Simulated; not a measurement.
## KMgF3 (model cell, started as cubic perovskite with Mg in the octahedra): vibrational entropy S against temperature, fitted and tested on a withheld row

System: KMgF3 (model cell, started as cubic perovskite with Mg in the octahedra), 1 K, 1 Mg and 3 F in the cell, space group Pm-3m. Cell as run: a = 3.992, b = 3.992, c = 3.992 Å, angles 90.0, 90.0, 90.0°, 5 atoms. From the study “KMgF3 (model cell, started as cubic perovskite with Mg in the octahedra): phonons and vibrational spectra”.

Method: DFT PBEsol, scalar-relativistic, plane waves, PAW; PAW set soft_1. Settings shared by all rows: cutoff 420 eV, 8×8×8 k-mesh, 4×4×4 q-mesh, fixed occupations, PAW set soft 1. Without the field, the optical modes at Γ span 142 to 461 cm⁻¹. With the macroscopic field of the longitudinal modes the top of the zone-centre spectrum lies at 552 cm⁻¹, against 461 cm⁻¹ without it. The starting cell was built on a prototype and not taken from a measurement, so the phase need not exist. These are harmonic frequencies at zero temperature: anharmonic shifts, linewidths and thermal expansion are left out.

Harmonic thermodynamic functions per atom, from the density of states. Interpolated from a 4×4×4 q mesh.

The table, with one value held back:

| temperature (K) | vibrational entropy S (J/mol-atom/K) |
| --- | --- |
| 0 | 0.00 |
| 50 | 1.45 |
| 100 | 6.58 |
| 200 | 17.04 |
| 300 | 25.27 |
| 400 | 31.70 |
| 500 | 36.91 |
| 600 | 41.25 |
| 700 | ? |
| 800 | 48.22 |
| 900 | 51.11 |
| 1000 | 53.70 |

**Question.** Fit the rows given and predict the vibrational entropy S at temperature = 700 K.

**Law.** At high temperature the harmonic entropy is S = 3R [ln(T/θ₀) + 1] + b/T², with kθ₀ the geometric mean of ħω, so S − 3R ln T is a straight line in 1/T² (3R = 24.943 J/(mol K), T in K). Only rows from 300 K up are used. In symbols, S − 3R ln T = c0 + c1 (10⁴/T²), with vibrational entropy S in J/mol-atom/K.

**Fit.** Least squares on 7 rows: the means are 0.0399084 for 10⁴/T² and -118.121 for S − 3R ln T; the sums about the means are Sxx = 0.00797109 and Sxy = 0.126704. So c1 = Sxy/Sxx = 15.8955 and c0 = -118.121 − c1 × 0.0399084 = -118.756.

| temperature (K) | 10⁴/T² | S − 3R ln T | computed | fit | computed − fit |
| --- | --- | --- | --- | --- | --- |
| 300 | 0.11111 | -117.0017 | 25.27 | 25.282 | -0.012 |
| 400 | 0.0625 | -117.7475 | 31.70 | 31.685 | 0.015 |
| 500 | 0.04 | -118.1035 | 36.91 | 36.893 | 0.017 |
| 600 | 0.027778 | -118.3112 | 41.25 | 41.247 | 0.003 |
| 800 | 0.015625 | -118.5169 | 48.22 | 48.229 | -0.009 |
| 900 | 0.012346 | -118.5649 | 51.11 | 51.115 | -0.005 |
| 1000 | 0.01 | -118.6029 | 53.70 | 53.706 | -0.006 |

The intercept is 3R (1 − ln θ₀), so θ₀ = exp(1 − c0/3R) = 318 K, or 221 cm⁻¹.

**Prediction.** At temperature = 700 K, 10⁴/T² = 0.020408, the fit gives S − 3R ln T = -118.4316, so the law predicts 44.975 J/mol-atom/K. The computed value is 44.98 J/mol-atom/K, within one unit of its last digit of the prediction. The row lies between fitted rows, so this is an interpolation.

Measured cost: 8.5 min on 4 threads of Arm Neoverse V2, shared host (DFPT phonons, PBEsol, KMgF3, 5 atoms, k-mesh 8×8×8, cutoff 420 eV, q-mesh 4×4×4).

[Hosts, paths, dates, database ids (printed as entryN), source tags and the programs' standing remarks are cut or masked in the printed files.]
